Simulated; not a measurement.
**What CaTiO3 (model cell, started as cubic perovskite with Ti in the octahedra) distorts into**

Which phase does CaTiO3 (model cell, started as cubic perovskite with Ti in the octahedra) fall into along its unstable mode, and how much energy does it gain?

Calculated with an electronic-structure code; DFT LDA, scalar-relativistic, plane waves, PAW; PAW set soft_1.

## 1. The starting structure

It takes space group Pm-3m (No. 221, cubic). Conventional cell: a = 3.804 Å, b = 3.804 Å, c = 3.804 Å, α = 90.00°, β = 90.00°, γ = 90.00°. Nearest to Ca lie 12 O at 2.69 Å. Nearest to Ti lie 6 O at 1.90 Å. Nearest to O lie 2 Ti at 1.90 Å and 4 Ca at 2.69 Å. Farther neighbours and most contacts between anions are not listed.

## 2. Response at finite wavevector

The cell comes from relaxations at this level that are not shown. Stability and thermal properties need the whole zone. Linear response on a 4×4×4 q mesh gives force constants as far as a supercell of that size would, and the tensors from the zone-centre run are typed in so that the long-range dipole term is interpolated apart.

Input file input.yaml:

```yaml
crystal:
  lattice:
    - [3.8043919271, 0.0, 0.0]
    - [0.0, 3.8043919271, 0.0]
    - [0.0, 0.0, 3.8043919271]
  atoms:
    - { symbol: Ca, position: [0.0, 0.0, 0.0] }
    - { symbol: Ti, position: [0.5, 0.5, 0.5] }
    - { symbol: O, position: [0.5, 0.5, 0.0] }
    - { symbol: O, position: [0.5, 0.0, 0.5] }
    - { symbol: O, position: [0.0, 0.5, 0.5] }
kpoints:
  mp_grid: { grid: [8, 8, 8] }
hamiltonian:
  xc: lda
  pseudopotentials: { kind: paw, paw: { folder: soft_1 }, xc_functional: pbe }
scf:
  occupations: { method: fixed }
output:
  eigenvalues: true
phonons:
  method: dfpt
  qmesh: [4, 4, 4]
  temperatures: { t_max: 1000, t_step: 50 }
  qpath:
    path:
      - [[0.0, 0.0, 0.0], [0.0, 0.5, 0.0], [0.5, 0.5, 0.0], [0.0, 0.0, 0.0], [0.5, 0.5, 0.5], [0.0, 0.5, 0.0]]
      - [[0.5, 0.5, 0.5], [0.5, 0.5, 0.0]]
    npoints: 10
  non_analytic_term:
    high_frequency_dielectric_tensor: [[6.2836, 0.0, 0.0], [0.0, 6.2836, 0.0], [0.0, 0.0, 6.2836]]
    born_effective_charges:
      - { species: Ca, tensor: [[2.5814, 0.0, 0.0], [0.0, 2.5814, 0.0], [0.0, 0.0, 2.5814]] }
      - { species: Ti, tensor: [[7.278, 0.0, 0.0], [0.0, 7.278, 0.0], [0.0, 0.0, 7.278]] }
      - { species: O, tensor: [[-2.0488, 0.0, 0.0], [0.0, -2.0488, 0.0], [0.0, 0.0, -5.7617]] }
      - { species: O, tensor: [[-2.0488, 0.0, 0.0], [0.0, -5.7617, 0.0], [0.0, 0.0, -2.0488]] }
      - { species: O, tensor: [[-5.7617, 0.0, 0.0], [0.0, -2.0488, 0.0], [0.0, 0.0, -2.0488]] }
    source: "zone-centre run at this cell"
```

Run with:

```sh
> dft run input.yaml --threads 4 --pin off --max-ram 16384MiB --backend cpu --events-out ev --progress --plain --runs-dir out
```

Numbers of over 12 decimals in the logs are rounded to 6 here.

Log:

```text
Engine: dft, x86_64-unknown-linux-gnu
Pseudopotentials: kind: paw
Pseudopotential: Ca, paw, valence charge 10, recommended cutoff 420 eV (normal), soft_1/Ca.paw
Pseudopotential: Ti, paw, valence charge 12, recommended cutoff 420 eV (normal), soft_1/Ti.paw
Pseudopotential: O, paw, valence charge 6, recommended cutoff 420 eV (normal), soft_1/O.paw
Functional definition: SPW92
  exchange = slater_x
  correlation = pw_c
Crystal: 5 atoms, lattice volume = 55.062 Å³
Basis set: ecut = 420 eV, 1045 PW (Γ), exchange–correlation on 54×54×54 points (8 copies of the dense FFT grid, shifted against one another)
Bands: 25, of which v1, the nominal top of the filled ones, is band 20 counted from 1 (19 counted from 0)
Symmetry: 48 space group operations
k-points: 35 of 512
Non-local potential: Ca, projectors of the file, l = 0: 3, l = 1: 2, l = 2: 2
Non-local potential: Ti, projectors of the file, l = 0: 3, l = 1: 2, l = 2: 3, l = 3: 1
Non-local potential: O, projectors of the file, l = 0: 2, l = 1: 2, l = 2: 1
PAW form: soft (Blöchl's): semilocal exchange-correlation on the pseudo side does not see the compensation charge
PAW frozen core: Ca, regenerated for the run's functional, and the local potential with it (the file was generated under x = pbe(κ = 0.804, μ = 0.219515), c = pbe(β = 0.066725))
PAW frozen core: Ti, regenerated for the run's functional, and the local potential with it (the file was generated under x = pbe(κ = 0.804, μ = 0.219515), c = pbe(β = 0.066725))
PAW frozen core: O, regenerated for the run's functional, and the local potential with it (the file was generated under x = pbe(κ = 0.804, μ = 0.219515), c = pbe(β = 0.066725))
PAW one-centre angular grid: Ca, 110 points (default); XC on 64 Gauss nodes
PAW one-centre angular grid: Ti, 590 points (default); XC on 64 Gauss nodes
PAW one-centre angular grid: O, 110 points (default); XC on 64 Gauss nodes
Initial density: superposition of atomic densities (chi_scale 0.1, normalization cell, long waves kept (reshape's long-wave potential 0.00 eV rms))
Initial wavefunctions: pseudopotential atomic-orbital guess
Functional: x = slater, c = lda
SCF iter   1: F=—  HF=-5897.709181 eV  |F-HF|=—  |Δ(HF+E_count)|=         —  Δρ=5.63e-2  dr2=1.43e0  ethr=3.10e-3  ⟨swp⟩=4.7  Hψ=3507  notcnv=0  defer=54
preconditioner: auto → Resta (q_TF=auto, 2.587 Å⁻¹)  ε∞=5.1  [insulator: Δε(μ)=1.838 eV  Ē_g=13.564 eV  n_scr=18 (ndim 8)  ℏωp=27.4 eV  f_vac=0.000  ε∞_Penn≈5.1]
SCF iter   2: F=—  HF=-5897.389362 eV  |F-HF|=—  |Δ(HF+E_count)|=   3.20e-1  Δρ=2.76e-2  dr2=3.66e-1  ethr=3.10e-3  ⟨swp⟩=2.3  Hψ=1786  notcnv=0  defer=67
SCF iter   3: F=—  HF=-5897.331494 eV  |F-HF|=—  |Δ(HF+E_count)|=   5.79e-2  Δρ=1.29e-2  dr2=6.88e-2  ethr=9.15e-4  ⟨swp⟩=2.8  Hψ=1933  notcnv=0  defer=81
SCF iter   4: F=—  HF=-5897.322332 eV  |F-HF|=—  |Δ(HF+E_count)|=   9.16e-3  Δρ=6.20e-3  dr2=1.90e-2  ethr=1.72e-4  ⟨swp⟩=2.8  Hψ=1420  notcnv=0  defer=86
SCF iter   5: F=—  HF=-5897.319412 eV  |F-HF|=—  |Δ(HF+E_count)|=   2.92e-3  Δρ=1.76e-3  dr2=1.42e-3  ethr=4.76e-5  ⟨swp⟩=2.7  Hψ=1256  notcnv=0  defer=95
SCF iter   6: F=—  HF=-5897.319327 eV  |F-HF|=—  |Δ(HF+E_count)|=   8.57e-5  Δρ=3.82e-4  dr2=6.84e-5  ethr=3.55e-6  ⟨swp⟩=2.1  Hψ=1242  notcnv=0  defer=97
SCF iter   7: F=—  HF=-5897.319339 eV  |F-HF|=—  |Δ(HF+E_count)|=   1.21e-5  Δρ=5.79e-5  dr2=1.71e-6  ethr=1.71e-7  ⟨swp⟩=2.3  Hψ=1395  notcnv=0  defer=66
SCF iter   8: F=—  HF=-5897.319335 eV  |F-HF|=—  |Δ(HF+E_count)|=   3.33e-6  Δρ=6.47e-6  dr2=1.85e-8  ethr=4.29e-9  ⟨swp⟩=2.8  Hψ=1637  notcnv=0  defer=59
SCF iter   9: F=—  HF=-5897.319335 eV  |F-HF|=—  |Δ(HF+E_count)|=   5.31e-9  Δρ=1.09e-6  dr2=5.55e-10  ethr=4.62e-11  ⟨swp⟩=2.5  Hψ=1472  notcnv=0  defer=59
SCF iter  10: F=—  HF=-5897.319335 eV  |F-HF|=—  |Δ(HF+E_count)|=  7.64e-11  Δρ=2.09e-7  dr2=1.25e-11  ethr=1.39e-12  ⟨swp⟩=2.0  Hψ=1250  notcnv=0  defer=59
SCF iter  11: F=-5897.319335 eV  HF=-5897.319335 eV  |F-HF|=0.00e0  |Δ(HF+E_count)|=  1.82e-12  Δρ=2.21e-8  dr2=4.35e-13  ethr=1.00e-12  ⟨swp⟩=10.9  Hψ=4939  notcnv=0
SCF 1 converged in 11 iterations: F = -5897.319335 eV  dr2 = 4.35e-13
  greatest PAW one-centre occupation: 0.998 electrons in one spin orbital (limit 2), on the Ti atom at site 1 (counted from 0), in its partial waves of l = 0
NSCF: frozen V_eff on 35 k-points
NSCF: frozen V_eff on 125 k-points
DFPT response loops at q = (0, 0, 0) (fractional): preconditioner auto → none (the input reference at scf.mixing.eps_inf says where Resta's filter doesn't serve); β = 0.50; Broyden in place of MSR1
NSCF: frozen V_eff on 400 k-points
DFPT response loops at q = (0, 0, 0.25) (fractional): preconditioner auto → Resta (q_TF=auto, 2.587 Å⁻¹)  ε∞=5.6 (no band partly filled); β = 1.00, the filter's whole step (`scf.mixing.beta` (0.50) is not read by the response loops at its default; to damp them type it under 1.00, their step now; it binds the ground state too); Broyden in place of MSR1
NSCF: frozen V_eff on 250 k-points
DFPT response loops at q = (0, 0, -0.5) (fractional): mixed as the last ones told, above
NSCF: frozen V_eff on 640 k-points
DFPT response loops at q = (0, 0.25, 0.25) (fractional): mixed as the last ones told, above
NSCF: frozen V_eff on 400 k-points
DFPT response loops at q = (0, 0.25, -0.5) (fractional): mixed as the last ones told, above
NSCF: frozen V_eff on 250 k-points
DFPT response loops at q = (0, -0.5, -0.5) (fractional): mixed as the last ones told, above
NSCF: frozen V_eff on 1024 k-points
DFPT response loops at q = (0.25, 0.25, 0.25) (fractional): mixed as the last ones told, above
NSCF: frozen V_eff on 640 k-points
DFPT response loops at q = (0.25, 0.25, -0.5) (fractional): mixed as the last ones told, above
NSCF: frozen V_eff on 400 k-points
DFPT response loops at q = (0.25, -0.5, -0.5) (fractional): mixed as the last ones told, above
NSCF: frozen V_eff on 250 k-points
DFPT response loops at q = (-0.5, -0.5, -0.5) (fractional): mixed as the last ones told, above
SCF converged after 11 iterations
Free energy (F): -5897.319335 eV
Harris-Foulkes:  -5897.319335 eV  (|F-HF|=0.00e0)
Internal energy: -5897.319335 eV  (E = F + TS)
E sigma→0 (E₀):  -5897.319335 eV
Fermi energy:    9.538776 eV
--- Per-component energies (eV) ---
  E_band       = -265.887298
  E_kinetic    = 1040.391527
  E_local      = -2458.688054  (includes V_loc(G=0)·N_el)
  E_nonlocal   = 318.126515
  E_hartree    = 895.983736
  E_xc         = -456.045077
  E_vxc        = -579.125250  (∫ρ·V_xc dr)
  E_paw        = -2270.226802  (= ΣΔE_a)
  E_vpaw       = -378.561860  (= ΣTr[D̂ρ^β])
  E_aug_tail   = 0.002372  (compensation charges beyond the density's cutoff)
  E_ewald      = -2967.763434
  E_core_change = 0.899881  (= ΣΔE_core)
  E_smearing   = -0.000000  (= −TS)
  E_closure    = -0.000000  (closes the sum)
  Σ components = -5897.319335   (vs F -5897.319335, Δ=0.00e0)
--- Band table (eV; the first three rows and the last of 35) ---
  k-point 0: bands = [... 16 lower, 8.2577, 9.1219, 9.1219, 9.1219, 11.4245, 11.4245, 11.4245, 14.0640, ... 1 higher]
  k-point 1: bands = [... 16 lower, 8.1034, 8.5770, 9.0264, 9.0264, 11.4557, 11.8323, 11.8323, 14.2555, ... 1 higher]
  k-point 2: bands = [... 16 lower, 7.5827, 7.7706, 8.9087, 8.9087, 11.5337, 12.6522, 12.6522, 14.4287, ... 1 higher]
  k-point 34: bands = [... 16 lower, 5.0008, 9.5388, 9.5388, 9.5388, 14.3907, 14.3907, 14.3907, 15.3618, ... 1 higher]
--- Phonons (Γ-DFPT): 4 representative perturbations + reference (Σ response iterations 12) ---
  ASR residual: 1.626e-5 → 0.000e0 eV/Å²; symmetrization residual: 4.369e-6 eV/Å²
  ASR residual per site (eV/Å²): 2.24e-6 3.47e-6 1.63e-5 1.63e-5 1.63e-5
  Γ frequencies (cm⁻¹): -146.79 -146.79 -146.79 0.00 0.00 0.00 131.11 131.11 131.11 185.25 185.25 185.25 614.82 614.82 614.82
--- Phonons (arbitrary-q DFPT): 10 irreducible q on the 4×4×4 mesh ---
  q = [0.0000, 0.0000, 0.0000] (star 1, of the zone-centre solve; hermiticity 4.94e-7, symmetrization 3.79e-13): -146.79 -146.79 -146.79 -0.00 0.00 0.00 131.11 131.11 131.11 185.25 185.25 185.25 614.82 614.82 614.82
  q = [0.0000, 0.0000, 0.2500] (star 6, 9 solved perturbations in 1560 linear systems a pass and spin channel, the states on 200 of 512 k-point pairs; hermiticity 2.49e-7, symmetrization 5.79e-14): -100.45 -100.45 71.00 71.00 159.38 162.13 162.13 174.42 220.01 221.56 221.56 477.58 606.06 606.06 854.60
  q = [0.0000, 0.0000, -0.5000] (star 3, 9 solved perturbations in 975 linear systems a pass and spin channel, the states on 125 of 512 k-point pairs; hermiticity 1.27e-7, symmetrization 2.63e-13): 39.07 39.07 73.20 73.20 139.87 139.87 202.56 204.37 269.55 284.77 284.77 538.64 595.87 595.87 838.57
  q = [0.0000, 0.2500, 0.2500] (star 12, 9 solved perturbations in 2460 linear systems a pass and spin channel, the states on 320 of 512 k-point pairs; hermiticity 2.96e-7, symmetrization 2.59e-14): -108.23 -48.60 23.13 101.99 135.56 182.27 207.01 207.63 225.16 322.17 373.25 474.71 597.14 622.05 875.28
  q = [0.0000, 0.2500, -0.5000] (star 12, 15 solved perturbations on 200 of 512 k-point pairs; hermiticity 1.37e-7, symmetrization 6.05e-15): -117.20 45.89 60.47 60.60 134.27 194.88 210.35 240.83 282.65 389.82 394.48 525.86 586.75 614.76 870.44
  q = [0.0000, -0.5000, -0.5000] (star 3, 9 solved perturbations in 975 linear systems a pass and spin channel, the states on 125 of 512 k-point pairs; hermiticity 1.15e-7, symmetrization 3.87e-14): -209.26 -28.14 -28.14 76.69 134.96 236.81 236.81 280.38 280.38 443.09 505.46 505.46 576.08 607.05 882.65
  q = [0.2500, 0.2500, 0.2500] (star 8, 4 solved perturbations in 1376 linear systems a pass and spin channel, the states on 512 of 512 k-point pairs; hermiticity 1.84e-7, symmetrization 1.87e-13): -96.12 -94.82 -94.82 72.63 72.63 91.31 304.62 308.11 308.11 372.24 372.24 470.71 610.27 610.27 894.76
  q = [0.2500, 0.2500, -0.5000] (star 12, 9 solved perturbations in 2460 linear systems a pass and spin channel, the states on 320 of 512 k-point pairs; hermiticity 1.34e-7, symmetrization 3.19e-14): -137.82 -101.74 -81.90 67.70 72.47 98.24 304.35 322.23 381.74 385.74 410.91 511.13 597.49 604.69 895.37
  q = [0.2500, -0.5000, -0.5000] (star 6, 9 solved perturbations in 1560 linear systems a pass and spin channel, the states on 200 of 512 k-point pairs; hermiticity 1.58e-7, symmetrization 1.86e-14): -215.18 -124.36 -124.36 86.71 86.71 88.60 326.35 376.87 376.87 436.03 487.95 487.95 587.63 593.14 905.77
  q = [-0.5000, -0.5000, -0.5000] (star 1, 4 solved perturbations in 350 linear systems a pass and spin channel, the states on 125 of 512 k-point pairs; hermiticity 7.19e-8, symmetrization 3.10e-13): -221.15 -221.15 -221.15 95.35 95.35 95.35 428.94 428.94 428.94 458.18 458.18 458.18 577.70 577.70 918.26
  sum rule: each row above includes the acoustic sum rule's correction from the zone centre's row sums; it moved no ω² by more than (0.53 cm⁻¹)²
  mesh force constants: q→R imaginary residual 1.33e-18; ASR residual 1.626e-5 → 0.000e0 eV/Å²; symmetrization residual 2.487e-14 eV/Å²
  interpolated dispersion: 63 rows × 15 modes
  density of states and harmonic sums: on the 16×16×16 q-mesh, interpolated from the force constants of a 4×4×4 supercell (with the dipole–dipole term of supplied tensors)
  largest difference from the sums on the solved wave vectors: F 6.71e-3 eV, S 1.09e-5 and C_V 6.04e-6 eV/K
  zero-point energy: 0.279683 eV/cell   skipped modes (ω ≤ 0): 364, of them read as no rigid motion or as one in doubt: 361 (2.197e0 modes/cell left out, lowest -221.15 cm⁻¹)   left out of the sums: 1.46e-1 of the cell's modes: C_V's classical limit lies that fraction below 3 k_B per atom; for a crystal, a wire or a layer, F and S can be off by more, and a phonons.interpolated_qmesh denser along its periods is the remedy for the sampling
```

Elapsed: 2.9 min, on 4 threads of AMD EPYC 9R45, shared host; peak memory 2 GiB.

In the SCF lines HF is the Harris–Foulkes energy and dr2 the Hartree energy of the density residual, in eV; the loop may stop once dr2 is under the threshold and the program's other checks hold. Hψ counts applications of the Hamiltonian.

Numbers from this step:

| Property | Result |
| --- | --- |
| gap on the k-mesh | 1.886 eV |
| volume per atom | 11.01 Å³ |
| sum-rule residual before enforcement | 1.63e-5 eV/Å² |
| lowest frequency on the path | -221.1 cm⁻¹ |
| point group | m-3m |
| highest frequency on the path or at a solved wavevector | 918.3 cm⁻¹ |
| highest optical mode at the zone centre (no LO-TO term) | 614.8 cm⁻¹ |
| lowest optical zone-centre mode | -146.8 cm⁻¹ |
| lowest mode on the q mesh (acoustic modes at Γ apart) | -221.2 cm⁻¹ |

Frequencies (cm⁻¹) solved at each irreducible wavevector; negative means imaginary. Frequencies by wavevector, by row:

```
q in reciprocal lattice units  star  mode 1  mode 2  mode 3  mode 4  mode 13  mode 14  mode 15
                        0 0 0     1  -146.8  -146.8  -146.8       0    614.8    614.8    614.8
                     0 0 0.25     6  -100.5  -100.5      71      71    606.1    606.1    854.6
                     0 0 -0.5     3    39.1    39.1    73.2    73.2    595.9    595.9    838.6
                  0 0.25 0.25    12  -108.2   -48.6    23.1     102    597.1      622    875.3
                  0 0.25 -0.5    12  -117.2    45.9    60.5    60.6    586.8    614.8    870.4
                  0 -0.5 -0.5     3  -209.3   -28.1   -28.1    76.7    576.1      607    882.6
               0.25 0.25 0.25     8   -96.1   -94.8   -94.8    72.6    610.3    610.3    894.8
               0.25 0.25 -0.5    12  -137.8  -101.7   -81.9    67.7    597.5    604.7    895.4
               0.25 -0.5 -0.5     6  -215.2  -124.4  -124.4    86.7    587.6    593.1    905.8
               -0.5 -0.5 -0.5     1  -221.2  -221.2  -221.2    95.3    577.7    577.7    918.3
```

Interpolated from a 4×4×4 q mesh, with the LO-TO term (at Γ the limit along the path; where Γ stands inside the path, tables give the limit on arrival). Phonon branches along the path, in cm⁻¹:

```
    point  branch 1  branch 2  branch 3  branch 4  branch 12  branch 13  branch 14  branch 15
        Γ      -147      -147         0         0        430        615        615        859
  halfway      -100      -100        71        71        478        606        606        855
        X        39        39        73        73        539        596        596        839
  halfway      -117        46        60        61        526        587        615        870
        M      -209       -28       -28        77        506        576        607        883
  halfway      -108       -49        23       102        475        597        622        875
        Γ      -147      -147         0         0        430        615        615        859
  halfway       -96       -95       -95        73        471        610        610        895
        R      -221      -221      -221        95        458        578        578        918
  halfway      -138      -102       -82        68        511        598        605        895
        X        39        39        73        73        539        596        596        839
jump to R      -221      -221      -221        95        458        578        578        918
  halfway      -215      -124      -124        87        488        588        593        906
        M      -209       -28       -28        77        506        576        607        883
```

Symmetry leaves 10 wavevectors to solve. The lowest mode among them, the acoustic zeros apart, lies at q = (-0.5, -0.5, -0.5) and is imaginary, 221.2i cm⁻¹, so the energy falls along it.

## 3. The mode frozen in, largest atomic shift 0 Å

The mode followed lies at q = (-0.5, -0.5, -0.5) with frequency 221.1i cm⁻¹ and is 3-fold degenerate, the softest among the wavevectors solved. At small amplitude the distorted cell has space group no. 140 by a symmetry search on the positions. The undistorted cell that holds it gives the zero of energy on the same k mesh.

System of this step: CaTiO3 (model cell, started as cubic perovskite with Ti in the octahedra). Symmetry: Pm-3m, No. 221, cubic system. Conventional cell: a = 3.804 Å, b = 3.804 Å, c = 3.804 Å, α = 90.00°, β = 90.00°, γ = 90.00°. Nearest to Ca lie 12 O at 2.69 Å. Ti has 6 O at 1.90 Å nearest. O has 2 Ti at 1.90 Å and 4 Ca at 2.69 Å nearest. Farther neighbours and most contacts between anions are not listed.

Input file input.yaml:

```yaml
crystal:
  lattice:
    - [3.8043919271, 3.8043919271, 0.0]
    - [3.8043919271, 0.0, 3.8043919271]
    - [3.8043919271, 0.0, -3.8043919271]
  atoms:
    - { symbol: Ca, position: [0.0, 0.0, 0.0] }
    - { symbol: Ca, position: [0.0, 0.5, 0.5] }
    - { symbol: Ti, position: [0.5, 0.25, 0.75] }
    - { symbol: Ti, position: [0.5, 0.75, 0.25] }
    - { symbol: O, position: [0.5, 0.0, 0.0] }
    - { symbol: O, position: [0.5, 0.5, 0.5] }
    - { symbol: O, position: [0.0, 0.5, 0.0] }
    - { symbol: O, position: [0.0, 0.0, 0.5] }
    - { symbol: O, position: [0.5, 0.0, 0.5] }
    - { symbol: O, position: [0.5, 0.5, 0.0] }
kpoints:
  mp_grid: { grid: [8, 8, 8] }
hamiltonian:
  xc: lda
  pseudopotentials: { kind: paw, paw: { folder: soft_1 }, xc_functional: pbe }
scf:
  occupations: { method: gaussian, width: 0.02 }
output:
  forces: true
  stress: true
  eigenvalues: true
```

Log:

```text
[...]
Crystal: 10 atoms, lattice volume = 110.125 Å³
Basis set: ecut = 420 eV, 2109 PW (Γ)
Bands: 50, of which v1, the nominal top of the filled ones, is band 40 counted from 1 (39 counted from 0)
Symmetry: 96 space group operations
[...]
k-points: 29 of 512
[...]
k-point 0: bands = [... 36 lower, 9.1218, 9.5387, 9.5387, 9.5387, 11.4246, 11.4246, 11.4246, 14.0640, ... 5 higher]
  k-point 1: bands = [... 36 lower, 8.9592, 9.4077, 9.4077, 9.4836, 11.6062, 11.6565, 11.6565, 14.2467, ... 5 higher]
  k-point 2: bands = [... 36 lower, 8.6392, 9.0873, 9.0873, 9.3301, 12.0288, 12.1377, 12.1377, 13.9716, ... 5 higher]
  k-point 28: bands = [... 36 lower, 8.2143, 8.2143, 8.7919, 8.7919, 12.7450, 12.7450, 13.6693, 13.6693, ... 5 higher]
[key lines of the parts left out:]
SCF converged after 8 iterations
Free energy (F): -11794.638635 eV
Fermi energy:    10.481654 eV
P = ⅓ Tr σ = -0.0036 GPa (-0.036 kbar)
```

Run time: 1 s. Hardware: 4 threads; peak memory 0.56 GiB.

Numbers from this step:

```
pressure                         : -0.003631 GPa
energy from the undistorted cell : 0 meV/atom
```

At this level the gap is 1.89 eV on the k-mesh of the self-consistent run, which can miss the band edges.

(Part 1 of 3 ends here.)

[Logs are printed without paths, hosts, clocks, repeated set-up lines and the standing remarks that a program may print on its own settings, such as how far it seeks lower states.]

[Hosts, paths, dates, database ids (printed as entryN), source tags and the programs' standing remarks are cut or masked in the printed files.]
